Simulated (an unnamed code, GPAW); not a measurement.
**Work function of Na/W(110) at several levels**

Wanted: work functions and dipole of Na/W(110), with the cost of each level.

Method: unnamed-code plane waves; slab in vacuum with a dipole correction, relaxation, in the first sound run; inputs show where later runs differ, in GPAW 26.7.0 and the unnamed code.

### Step 1. The starting structure

The cell holds 17 atoms: 16 W and 1 Na. Cell: a = 5.473 Å, b = 5.473 Å, c = 27.764 Å, α = 90.0°, β = 90.0°, γ = 70.5°. Vacuum lies along c.

### Step 2. Relaxation

Forces are removed first; all later runs use this geometry. The lowest 8 atoms are held at bulk positions and keep their forces.

The input, input.yaml:

```yaml
crystal:
  lattice:
    - [4.4689148571, -3.16, 0.0]
    - [4.4689148571, 3.16, 0.0]
    - [0.0, 0.0, 27.7635579009]
  atoms:
    - { symbol: W, position: [0.0, 0.0, 0.3241659456] }
    - { symbol: W, position: [0.25, 0.25, 0.4046476128] }
    - { symbol: W, position: [0.0, 0.0, 0.4851292801] }
    - { symbol: W, position: [0.25, 0.25, 0.5656109473] }
    - { symbol: W, position: [0.0, 0.5, 0.3241659456] }
    - { symbol: W, position: [0.25, 0.75, 0.4046476128] }
    - { symbol: W, position: [0.0, 0.5, 0.4851292801] }
    - { symbol: W, position: [0.25, 0.75, 0.5656109473] }
    - { symbol: W, position: [0.5, 0.0, 0.3241659456] }
    - { symbol: W, position: [0.75, 0.25, 0.4046476128] }
    - { symbol: W, position: [0.5, 0.0, 0.4851292801] }
    - { symbol: W, position: [0.75, 0.25, 0.5656109473] }
    - { symbol: W, position: [0.5, 0.5, 0.3241659456] }
    - { symbol: W, position: [0.75, 0.75, 0.4046476128] }
    - { symbol: W, position: [0.5, 0.5, 0.4851292801] }
    - { symbol: W, position: [0.75, 0.75, 0.5656109473] }
    - { symbol: Na, position: [0.0, 0.0, 0.6758340544] }
kpoints:
  mp_grid: { grid: [6, 6, 1] }
hamiltonian:
  xc: pbe
scf:
  occupations: { method: fermi_dirac, width: 0.1 }
efield:
  axis: 3
  dipole_correction: true
  ramp_width: 0.05
relax:
  f_tol: 0.02
  max_steps: 60
  constraints: [{ sites: [0, 1, 4, 5, 8, 9, 12, 13] }]
output:
  write_potential: true
  write_density: true
  volumetric_format: npy
```

On the command line:

```console
$ dft run input.yaml --threads 4 --pin off --max-ram 8192MiB --backend cpu --events-out ev --progress --plain --runs-dir out
```

Numbers of over 12 decimals in the logs are rounded to 6 here.

The program printed:

```text
Engine: dft, aarch64-unknown-linux-gnu
Pseudopotentials: kind: paw
Pseudopotential: W, paw, valence charge 14, recommended cutoff 420 eV (normal), W.paw
Pseudopotential: Na, paw, valence charge 9, recommended cutoff 420 eV (normal), Na.paw
Functional definition: PBE
  parameter kappa = 0.804
  parameter beta = 0.066725
  exchange = pbe_x(kappa = kappa, mu = beta*pi^2/3)
  correlation = pbe_c(beta = beta)
Crystal: 17 atoms, lattice volume = 784.141 Å³
Basis set: ecut = 420 eV, 15341 PW (Γ), exchange–correlation on 80×80×384 points (8 copies of the dense FFT grid, shifted against one another)
Bands: 140, of which v1, the nominal top of the filled ones, is band 117 counted from 1 (116 counted from 0)
Symmetry: 4 space group operations
Space group: Cmm2 (ITA 35), of the structure as read, at distance tolerance 9.2e-5 Å
k-points: 13 of 36
Non-local potential: W, projectors of the file, l = 0: 3, l = 1: 2, l = 2: 2, l = 3: 1
Non-local potential: Na, projectors of the file, l = 0: 3, l = 1: 2, l = 2: 1
PAW form: soft (Blöchl's): semilocal exchange-correlation on the pseudo side does not see the compensation charge
PAW one-centre angular grid: W, 590 points (default); XC on 64 Gauss nodes
PAW one-centre angular grid: Na, 110 points (default); XC on 64 Gauss nodes
Initial density: superposition of atomic densities (neutral atoms: chi_scale 0, normalization atom), corrected by the library's trained network
Initial wavefunctions: pseudopotential atomic-orbital guess
Functional: x = pbe(κ = 0.804, μ = 0.219515), c = pbe(β = 0.066725)
SCF iter   1: F=—  HF=-167633.413672 eV  |F-HF|=—  |Δ(HF+E_count)|=         —  Δρ=1.01e-2  dr2=1.92e1  ethr=1.77e-3  p=0.683 e·Å  D=1.58e-1 V/Å  ΔV_dip=-4.38 eV  dr2_dipole=1.25e1  V_vac-E_F(+/−)=0.87/5.25 eV  ⟨swp⟩=9.4  Hψ=9238  notcnv=0
efield: sawtooth ramp at fractional position 0.9750 (placed from the atoms, in the widest stretch of the axis that holds none; the zero of the levels goes with the place), width 0.0500; the density the first Hamiltonian is built on has a dipole p = 0.683 e·Å; the dipole correction subtracts the counter field D = 1.58e-1 V/Å, which shifts the + side's vacuum level by -4.38 eV against the − side's; the planar-averaged density in the ramp window peaks in size at 1.1e-5 e/Å³
preconditioner: auto → LDOS  [metal: Δε(μ)=0.004 eV  Ē_g=4.460 eV  σ=0.100 eV  W_gap=0.01  n_scr=134 (ndim 8)  ℏωp=13.1 eV  f_vac=0.581  D(μ)=14.22/eV (n_scr^D=82)  β→1.0]
SCF iter   2: F=—  HF=-167632.946277 eV  |F-HF|=—  |Δ(HF+E_count)|=   4.67e-1  Δρ=4.41e-3  dr2=1.40e0  ethr=1.77e-3  p=0.569 e·Å  D=1.31e-1 V/Å  ΔV_dip=-3.65 eV  dr2_dipole=3.15e-4  V_vac-E_F(+/−)=1.26/4.91 eV  ⟨swp⟩=3.8  Hψ=2802  notcnv=0
SCF iter   3: F=—  HF=-167632.879439 eV  |F-HF|=—  |Δ(HF+E_count)|=   6.68e-2  Δρ=1.39e-3  dr2=7.60e-2  ethr=6.00e-4  p=0.523 e·Å  D=1.21e-1 V/Å  ΔV_dip=-3.35 eV  dr2_dipole=1.04e-2  V_vac-E_F(+/−)=1.56/4.91 eV  ⟨swp⟩=2.4  Hψ=2960  notcnv=0
SCF iter   4: F=—  HF=-167632.871885 eV  |F-HF|=—  |Δ(HF+E_count)|=   7.55e-3  Δρ=4.07e-4  dr2=6.26e-3  ethr=3.26e-5  p=0.509 e·Å  D=1.17e-1 V/Å  ΔV_dip=-3.26 eV  dr2_dipole=9.89e-4  V_vac-E_F(+/−)=1.65/4.91 eV  ⟨swp⟩=2.8  Hψ=3181  notcnv=0
SCF iter   5: F=—  HF=-167632.871710 eV  |F-HF|=—  |Δ(HF+E_count)|=   1.75e-4  Δρ=8.84e-5  dr2=1.15e-3  ethr=2.69e-6  p=0.501 e·Å  D=1.16e-1 V/Å  ΔV_dip=-3.21 eV  dr2_dipole=4.82e-4  V_vac-E_F(+/−)=1.70/4.91 eV  ⟨swp⟩=2.5  Hψ=2924  notcnv=0
SCF iter   6: F=—  HF=-167632.871665 eV  |F-HF|=—  |Δ(HF+E_count)|=   4.49e-5  Δρ=2.96e-5  dr2=1.44e-4  ethr=4.96e-7  p=0.494 e·Å  D=1.14e-1 V/Å  ΔV_dip=-3.16 eV  dr2_dipole=1.04e-4  V_vac-E_F(+/−)=1.74/4.91 eV  ⟨swp⟩=2.1  Hψ=2243  notcnv=0
SCF iter   7: F=—  HF=-167632.871668 eV  |F-HF|=—  |Δ(HF+E_count)|=   2.76e-6  Δρ=1.63e-5  dr2=2.07e-5  ethr=6.18e-8  p=0.489 e·Å  D=1.13e-1 V/Å  ΔV_dip=-3.14 eV  dr2_dipole=1.33e-5  V_vac-E_F(+/−)=1.77/4.90 eV  ⟨swp⟩=2.2  Hψ=2356  notcnv=0
SCF iter   8: F=-167632.871669 eV  HF=-167632.871671 eV  |F-HF|=2.53e-6  |Δ(HF+E_count)|=   3.31e-6  Δρ=8.08e-6  dr2=2.43e-6  ethr=4.29e-9  p=0.487 e·Å  D=1.12e-1 V/Å  ΔV_dip=-3.12 eV  dr2_dipole=9.69e-7  V_vac-E_F(+/−)=1.78/4.90 eV  ⟨swp⟩=14.9  Hψ=17797  notcnv=0
SCF 1 converged in 8 iterations: F = -167632.871669 eV  dr2 = 2.43e-6
  Residual-converged pass: ⟨swp⟩=1.0  Hψ=1872  notcnv=0  max |occ|·‖R‖ = 7.1e-9 eV (tolerance 1.0e-8 eV)  dr2=2.43e-6  dr2_onsite=1.24e-8  max |Δocc| = 1.3e-10
  greatest PAW one-centre occupation: 1.000 electrons in one spin orbital (limit 2), on the W atom at site 11 (counted from 0), in its partial waves of l = 0
relax step   1: F+E_penalty+E_count = -167632.87166883 eV  Δ(F+E_penalty+E_count) = +0.000e0 eV  max|allowed force component| = 6.651e-1 eV/Å  Δτ_max = 0.0000 Å  (8 SCF iters, dr2 threshold 1.00e-5 eV, accepted)
Initial density: handed on by an earlier stage of this run
Initial wavefunctions: those handed on with the density
iter 1 solved again at ethr=1.08e-3 eV; its pass at ethr=3.10e-3 eV (dr2=2.53e0 eV) is discarded
SCF iter   1: F=—  HF=-167632.951604 eV  |F-HF|=—  |Δ(HF+E_count)|=         —  Δρ=6.56e-3  dr2=2.55e0  ethr=1.08e-3  p=0.487 e·Å  D=1.12e-1 V/Å  ΔV_dip=-3.12 eV  dr2_dipole=5.32e-1  V_vac-E_F(+/−)=1.81/4.93 eV  ⟨swp⟩=1.3  Hψ=6208  notcnv=0
efield: sawtooth ramp at fractional position 0.9750 (handed on by an earlier solve), width 0.0500; the density the first Hamiltonian is built on has a dipole p = 0.487 e·Å; the dipole correction subtracts the counter field D = 1.12e-1 V/Å, which shifts the + side's vacuum level by -3.12 eV against the − side's; the planar-averaged density in the ramp window peaks in size at 4.2e-6 e/Å³
preconditioner: auto → LDOS  [metal: Δε(μ)=0.015 eV  Ē_g=4.489 eV  σ=0.100 eV  W_gap=0.04  n_scr=134 (ndim 8)  ℏωp=13.1 eV  f_vac=0.579  D(μ)=12.68/eV (n_scr^D=76)  β→1.0]
SCF iter   2: F=—  HF=-167632.891549 eV  |F-HF|=—  |Δ(HF+E_count)|=   6.01e-2  Δρ=3.02e-3  dr2=2.91e-1  ethr=1.08e-3  p=0.491 e·Å  D=1.13e-1 V/Å  ΔV_dip=-3.14 eV  dr2_dipole=3.27e-6  V_vac-E_F(+/−)=1.75/4.89 eV  ⟨swp⟩=3.5  Hψ=2821  notcnv=0
SCF iter   3: F=—  HF=-167632.855164 eV  |F-HF|=—  |Δ(HF+E_count)|=   3.64e-2  Δρ=1.33e-3  dr2=5.81e-2  ethr=1.25e-4  p=0.490 e·Å  D=1.13e-1 V/Å  ΔV_dip=-3.14 eV  dr2_dipole=5.59e-4  V_vac-E_F(+/−)=1.77/4.91 eV  ⟨swp⟩=3.1  Hψ=3670  notcnv=0
SCF iter   4: F=—  HF=-167632.844718 eV  |F-HF|=—  |Δ(HF+E_count)|=   1.04e-2  Δρ=2.30e-4  dr2=1.73e-3  ethr=2.49e-5  p=0.489 e·Å  D=1.13e-1 V/Å  ΔV_dip=-3.13 eV  dr2_dipole=1.21e-4  V_vac-E_F(+/−)=1.77/4.90 eV  ⟨swp⟩=2.6  Hψ=2884  notcnv=0
[...]
SCF 3 converged in 9 iterations: F = -167632.936106 eV  dr2 = 5.21e-8
relax step   3: F+E_penalty+E_count = -167632.93610606 eV  Δ(F+E_penalty+E_count) = -6.444e-2 eV  max|allowed force component| = 6.068e-1 eV/Å  Δτ_max = 0.0567 Å  (9 SCF iters, accepted)
[...]
relax step   4: F+E_penalty+E_count = -167632.99803610 eV  Δ(F+E_penalty+E_count) = -6.193e-2 eV  max|allowed force component| = 4.740e-1 eV/Å  Δτ_max = 0.0975 Å  (5 SCF iters, dr2 threshold 2.30e-5 eV, accepted)
[...]
relax step   5: F+E_penalty+E_count = -167633.05004716 eV  Δ(F+E_penalty+E_count) = -5.201e-2 eV  max|allowed force component| = 1.945e-1 eV/Å  Δτ_max = 0.1466 Å  (5 SCF iters, dr2 threshold 1.00e-4 eV, accepted)
[...]
relax step   6: F+E_penalty+E_count = -167633.05996364 eV  Δ(F+E_penalty+E_count) = -9.916e-3 eV  max|allowed force component| = 1.464e-2 eV/Å  Δτ_max = 0.0866 Å  (5 SCF iters, dr2 threshold 6.36e-6 eV, accepted)
iter 1 solved again at ethr=6.70e-10 eV; its pass at ethr=3.10e-3 eV (dr2=1.56e-6 eV) is discarded
SCF iter   1: F=—  HF=-167633.059983 eV  |F-HF|=—  |Δ(HF+E_count)|=         —  Δρ=8.95e-6  dr2=1.56e-6  ethr=6.70e-10  p=0.480 e·Å  D=1.11e-1 V/Å  ΔV_dip=-3.08 eV  dr2_dipole=2.02e-8  V_vac-E_F(+/−)=1.82/4.89 eV  ⟨swp⟩=1.1  Hψ=4291  notcnv=0
efield: sawtooth ramp at fractional position 0.9750 (handed on by an earlier solve), width 0.0500; the density the first Hamiltonian is built on has a dipole p = 0.480 e·Å; the dipole correction subtracts the counter field D = 1.11e-1 V/Å, which shifts the + side's vacuum level by -3.08 eV against the − side's; the planar-averaged density in the ramp window peaks in size at 3.3e-6 e/Å³
preconditioner: auto → LDOS  [metal: Δε(μ)=0.012 eV  Ē_g=4.507 eV  σ=0.100 eV  W_gap=0.03  n_scr=134 (ndim 8)  ℏωp=13.1 eV  f_vac=0.582  D(μ)=12.84/eV (n_scr^D=76)  β→1.0]
SCF iter   2: F=—  HF=-167633.059965 eV  |F-HF|=—  |Δ(HF+E_count)|=   1.81e-5  Δρ=8.51e-6  dr2=1.69e-6  ethr=6.70e-10  p=0.480 e·Å  D=1.11e-1 V/Å  ΔV_dip=-3.08 eV  dr2_dipole=9.68e-10  V_vac-E_F(+/−)=1.82/4.89 eV  ⟨swp⟩=2.2  Hψ=3184  notcnv=0
SCF iter   3: F=—  HF=-167633.059965 eV  |F-HF|=—  |Δ(HF+E_count)|=   5.57e-8  Δρ=2.21e-6  dr2=1.11e-7  ethr=6.70e-10  p=0.480 e·Å  D=1.11e-1 V/Å  ΔV_dip=-3.08 eV  dr2_dipole=4.68e-10  V_vac-E_F(+/−)=1.82/4.89 eV  ⟨swp⟩=2.1  Hψ=2839  notcnv=0
SCF iter   4: F=-167633.059965 eV  HF=-167633.059965 eV  |F-HF|=1.74e-8  |Δ(HF+E_count)|=   1.71e-8  Δρ=1.29e-6  dr2=2.80e-8  ethr=4.29e-11  p=0.480 e·Å  D=1.11e-1 V/Å  ΔV_dip=-3.08 eV  dr2_dipole=2.82e-10  V_vac-E_F(+/−)=1.82/4.89 eV  ⟨swp⟩=12.2  Hψ=14657  notcnv=0
SCF 7 converged in 4 iterations: F = -167633.059965 eV  dr2 = 2.80e-8
relax step   7: F+E_penalty+E_count = -167633.05996459 eV  Δ(F+E_penalty+E_count) = -9.503e-7 eV  max|allowed force component| = 1.460e-2 eV/Å  Δτ_max = 0.0000 Å  (4 SCF iters, accepted)
NSCF: frozen V_eff on 13 k-points
the band table was solved once a step of the walk had ended and its energy, with any forces and stress, was formed, with the checks that follow a solve (8170 applications of the Hamiltonian). They found nothing against the state; the energy, forces and stress were not computed again (output.eigenvalues in the input reference)
WARN: The output density's exchange-correlation potential varies sharply where the density is thin. Do not read a vacuum level from v_tot or v_xc, or from such a field of the output density. On a cell that repeats whose density bears no net charge and no dipole along the vacuum's axis use v_es (v_loc + v_h of the components); under efield.dipole_correction with no amplitude use v_es + v_field, which holds any externa [...]
SCF converged after 4 iterations
Free energy (F): -167633.059965 eV
Harris-Foulkes:  -167633.059965 eV  (|F-HF|=1.74e-8)
Internal energy: -167632.647726 eV  (E = F + TS)
E sigma→0 (E₀):  -167632.853845 eV
Entropy (-TS):   -0.412238 eV (-24.249 meV/atom)
Fermi energy:    5.327554 eV
Dipole field:    D = 0.110779 V/Å  (p = 0.480052 e·Å, saw-weighted, corrected)
Work function:   Φ+ = 1.8174 eV   Φ− = 4.8930 eV
Levels:          The Fermi level and band energies are counted from a zero that moves with the ramp; work functions are not
--- Per-component energies (eV) ---
  E_band       = -5343.210090
  E_kinetic    = 7291.182124
  E_local      = -361759.530603  (includes V_loc(G=0)·N_el)
  E_nonlocal   = 132.424504
  E_hartree    = 177423.109657
  E_xc         = -4292.886889
  E_vxc        = -3848.154490  (∫ρ·V_xc dr)
  E_paw        = -137262.785713  (= ΣΔE_a)
  E_vpaw       = -2038.643733  (= ΣTr[D̂ρ^β])
  E_aug_tail   = -0.000969  (compensation charges beyond the density's cutoff)
  E_efield     = 0.026590  (sawtooth field / dipole correction)
  E_vefield    = 33.303763  (∫n·V_field dr)
  E_ewald      = 150835.813573
  E_smearing   = -0.412238  (= −TS)
  E_closure    = -0.000000  (closes the sum)
  Σ components = -167633.059965   (vs F -167633.059965, Δ=0.00e0)
--- Forces (eV/Å), atoms counted from 1 ---
  atom   1  W      0.00000000     0.00000000     0.36191546
  atom   2  W     -0.00144326    -0.00000000    -0.35224004
  atom   3  W      0.00000000    -0.00000000    -0.00084034
  atom   4  W      0.00353832    -0.00000000     0.00388709
  atom   5  W      0.00000000     0.00000000     0.36721589
  atom   6  W      0.00000000     0.01753128    -0.37504202
  atom   7  W      0.00000000    -0.00000000    -0.00056233
  atom   8  W      0.00000000    -0.01459562    -0.00073074
  atom   9  W      0.00000000     0.00000000     0.36721589
  atom  10  W      0.00000000    -0.01753128    -0.37504202
  atom  11  W      0.00000000     0.00000000    -0.00056233
  atom  12  W      0.00000000     0.01459562    -0.00073074
  atom  13  W      0.00000000     0.00000000     0.36743952
  atom  14  W      0.00144326    -0.00000000    -0.35224004
  atom  15  W      0.00000000     0.00000000     0.00063765
  atom  16  W     -0.00353832     0.00000000     0.00388709
  atom  17  Na     0.00000000    -0.00000000    -0.01404776
  max |Σ_I F_I| component: 1.60e-4 eV/Å
--- Band table (eV; the first three rows and the last of 13) ---
  k-point 0: bands = [... 113 lower, 5.8878, 5.9410, 6.0158, 6.0426, 6.1932, 6.2511, 6.3980, 6.4581, ... 19 higher]
  k-point 1: bands = [... 113 lower, 5.3466, 5.5229, 5.6033, 5.7926, 6.1371, 6.4317, 6.4785, 6.5285, ... 19 higher]
  k-point 2: bands = [... 113 lower, 4.8099, 4.9018, 5.2509, 5.2962, 5.5520, 5.7823, 6.0202, 6.2783, ... 19 higher]
  k-point 12: bands = [... 113 lower, 4.5515, 4.5526, 4.6405, 4.7779, 4.7971, 4.9309, 4.9559, 5.3929, ... 19 higher]
--- Relaxed structure (7 steps of the walk, 6 accepted, 0 SCFs on fresh bases) ---
  F+E_penalty+E_count = -167633.05996459 eV   max|allowed force component| = 1.460e-2 eV/Å
  atoms:
    - { symbol: W, position: [0.0, 0.0, 0.3241659456] }
    - { symbol: W, position: [0.25, 0.25, 0.4046476128] }
    - { symbol: W, position: [-2.885972941625376e-19, 2.885972941625376e-19, 0.486313] }
    - { symbol: W, position: [0.249064, 0.249064, 0.566479] }
    - { symbol: W, position: [2.7755575615628914e-17, 0.5, 0.3241659456] }
    - { symbol: W, position: [0.25, 0.75, 0.4046476128] }
    - { symbol: W, position: [2.7755575615628914e-17, 0.5, 0.486357] }
    - { symbol: W, position: [0.252272, 0.747728, 0.565245] }
    - { symbol: W, position: [0.5, 2.7755575615628914e-17, 0.3241659456] }
    - { symbol: W, position: [0.75, 0.25, 0.4046476128] }
    - { symbol: W, position: [0.5, 2.7755575615628914e-17, 0.486357] }
    - { symbol: W, position: [0.747728, 0.252272, 0.565245] }
    - { symbol: W, position: [0.5, 0.5, 0.3241659456] }
    - { symbol: W, position: [0.75, 0.75, 0.4046476128] }
    - { symbol: W, position: [0.5, 0.5, 0.485985] }
    - { symbol: W, position: [0.750936, 0.750936, 0.566479] }
    - { symbol: Na, position: [3.4024157708187058e-18, -3.4024157708187058e-18, 0.661882] }
```

Run time: 8.2 min. Hardware: 4 threads of Arm Neoverse N1, shared host; peak memory 2.6 GiB; 32 min of CPU time.

Relaxation path:

| step | energy less that of the first step (eV) | largest force component (eV/Å) |
| --- | --- | --- |
| 1 | 0.0000 | 0.6651 |
| 2 | 0.0264 | 1.0818 |
| 3 | -0.0644 | 0.6068 |
| 4 | -0.1264 | 0.4741 |
| 5 | -0.1784 | 0.1945 |
| 6 | -0.1883 | 0.0146 |
| 7 | -0.1883 | 0.0146 |

Relaxation step 2 was tried and not accepted.

The run keeps the 4 symmetry operations that it works with, so distortions that break them were not tested.

The atoms that moved most (Å):

| atom | dx | dy | dz | length |
| --- | --- | --- | --- | --- |
| Na17 | 0.000 | 0.000 | -0.387 | 0.387 |
| W7 | 0.000 | 0.000 | 0.034 | 0.034 |
| W11 | 0.000 | 0.000 | 0.034 | 0.034 |
| W3 | 0.000 | 0.000 | 0.033 | 0.033 |
| W4 | -0.008 | 0.000 | 0.024 | 0.026 |
| W16 | 0.008 | 0.000 | 0.024 | 0.026 |
| W15 | 0.000 | 0.000 | 0.024 | 0.024 |
| W12 | 0.000 | 0.014 | -0.010 | 0.018 |

The relaxed structure:

```
W Na
1.0
     4.46891   -3.16000    0.00000
     4.46891    3.16000    0.00000
     0.00000    0.00000   27.76356
W Na
16 1
Direct
  0.00000 0.00000 0.32417
  0.25000 0.25000 0.40465
  0.00000 0.00000 0.48631
  0.24906 0.24906 0.56648
  0.00000 0.50000 0.32417
  0.25000 0.75000 0.40465
  0.00000 0.50000 0.48636
  0.25227 0.74773 0.56524
  0.50000 0.00000 0.32417
  0.75000 0.25000 0.40465
  0.50000 0.00000 0.48636
  0.74773 0.25227 0.56524
  0.50000 0.50000 0.32417
  0.75000 0.75000 0.40465
  0.50000 0.50000 0.48598
  0.75094 0.75094 0.56648
  0.00000 0.00000 0.66188
```

This step gave:

```yaml
free_energy: -167633.0600 eV
smearing_term_ts: 0.4122 eV
symmetry_operations: 4
upper_work_function: 1.817 eV
lower_work_function: 4.893 eV
dipole_along_the_normal: 0.4801 e·Å
dipole_field: 0.1108 V/Å
vacuum_level_above: 7.145 eV
vacuum_level_below: 10.22 eV
```

The electrostatic potential energy of an electron (with the applied field's), less the Fermi level, planar mean oscillates, so the rows of the table below give means over windows of 1 Å about each position, cut where the curve ends. Its maxima inside the range that stand out by 2 % of the span (Å: eV): 1.3: 4.89, 10.1: -2.73, 12.4: -2.76, 14.6: -2.97, 17.5: 2.70. Its minima: 9.0: -21.8, 11.3: -22.3, 13.4: -22.3, 15.8: -21.8, 18.4: -0.734.

Electrostatic potential energy of an electron (with the applied field's), less the Fermi level, planar mean against z; means over each step:

| z (Å) | electrostatic potential energy of an electron (with the applied field's), less the Fermi level, planar mean (eV) |
| --- | --- |
| 0 | 3.92 |
| 1 | 4.84 |
| 2 | 4.89 |
| 3 | 4.89 |
| 4 | 4.89 |
| 5 | 4.89 |
| 6 | 4.83 |
| 7 | 4.14 |
| 8 | -3.20 |
| 9 | -19.0 |
| 10 | -6.24 |
| 11 | -18.0 |
| 12 | -9.00 |
| 13 | -13.8 |
| 14 | -13.9 |
| 15 | -9.83 |
| 16 | -16.9 |
| 17 | 0.385 |
| 18 | 0.916 |
| 19 | 0.677 |
| 20 | 1.64 |
| 21 | 1.78 |
| 22 | 1.81 |
| 23 | 1.82 |
| 24 | 1.82 |
| 25 | 1.82 |
| 26 | 1.82 |
| 27 | 2.03 |

The valence density, planar mean oscillates, so the rows of the table below give means over windows of 2.31 Å about each position, cut where the curve ends. Its maxima inside the range that stand out by 2 % of the span (Å: e/Å³): 9.0: 1.50, 11.3: 1.49, 13.4: 1.49, 15.8: 1.50, 18.4: 0.410. Its minima: 10.1: 0.352, 12.4: 0.340, 14.6: 0.363, 17.6: 0.0523.

Valence density, planar mean against z; means over each step:

z (Å), valence density, planar mean (e/Å³) and a bar:
```
     3.46       0.00 
     5.77       0.00 
     8.08       0.58 ###################
    10.39       0.90 ##############################
    12.70       0.88 #############################
    15.01       0.91 ##############################
    17.32       0.25 ########
    19.63       0.05 ##
    21.94       0.00 
    24.25       0.00
```

The relaxation lowered the energy of the cell by 0.188 eV.

(Continued in part 2 of 3.)

[Logs are printed without paths, hosts, clocks, repeated set-up lines and the standing remarks that a program may print on its own settings, such as how far it seeks lower states.]

[Hosts, paths, dates, database ids (printed as entryN), source tags and the programs' standing remarks are cut or masked in the printed files.]
